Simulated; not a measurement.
Consider TiSe2 (1H sheet).

The cell holds 3 atoms: 1 Ti and 2 Se. Its edges and angles: a = 3.493 Å, b = 3.493 Å, c = 30.368 Å, α = 90.0°, β = 90.0°, γ = 120.0°. Vacuum lies along c.

```xyz
3
Lattice="-3.0252 1.7466 0.0000 0.0000 -3.4932 0.0000 0.0000 0.0000 30.3681" Properties=species:S:1:pos:R:3
Ti    0.0000    0.0000    9.4778
Se   -1.0084   -1.7466   11.0966
Se   -1.0084   -1.7466    7.8591
```

The structure was relaxed with PBE. The structure was generated from a model, not taken from a measurement. The runs that relaxed it are not among those shown. The program's search for lower electronic states was switched off, so nothing shows that the state found is the lowest. PAW set soft_2, made with PBE.

A constrained-RPA run (non-magnetic PBE; Ti d, bands c1 to c5, 6×6×1 mesh, medium accuracy) builds 5 functions on bands 3.4 eV wide, with 0.0 electrons in the window. The bare on-site interaction is 12.2 eV and the bare J 0.38 eV.

Question: Estimate U, U′ and J.

On the Ti d shell, U = 2.01 eV (17 % of the bare value), U′ = 1.46 eV, J = 0.25 eV.

The parent state is non-magnetic and the interaction static (zero frequency); U depends on the window and the orbitals, so it belongs to this model alone.

Measured cost: 2.3 min on 8 threads of Arm Neoverse V2, shared host (SCF and constrained RPA, PBE, TiSe2, 3 atoms, k-mesh 12×12×1, cutoff 420 eV, screening k-mesh 6×6×1).

[Paths, hosts, dates, memory and timing lines, banners, echoed tables and standing remarks are left out of the program output.]

[Logs are printed without paths, hosts, clocks, repeated set-up lines and the standing remarks that a program may print on its own settings, such as how far it seeks lower states.]

[Runs of the session that timed out or met a known fault of the program may be left out.]

[Hosts, paths, dates, database ids (printed as entryN), source tags and the programs' standing remarks are cut or masked in the printed files.]
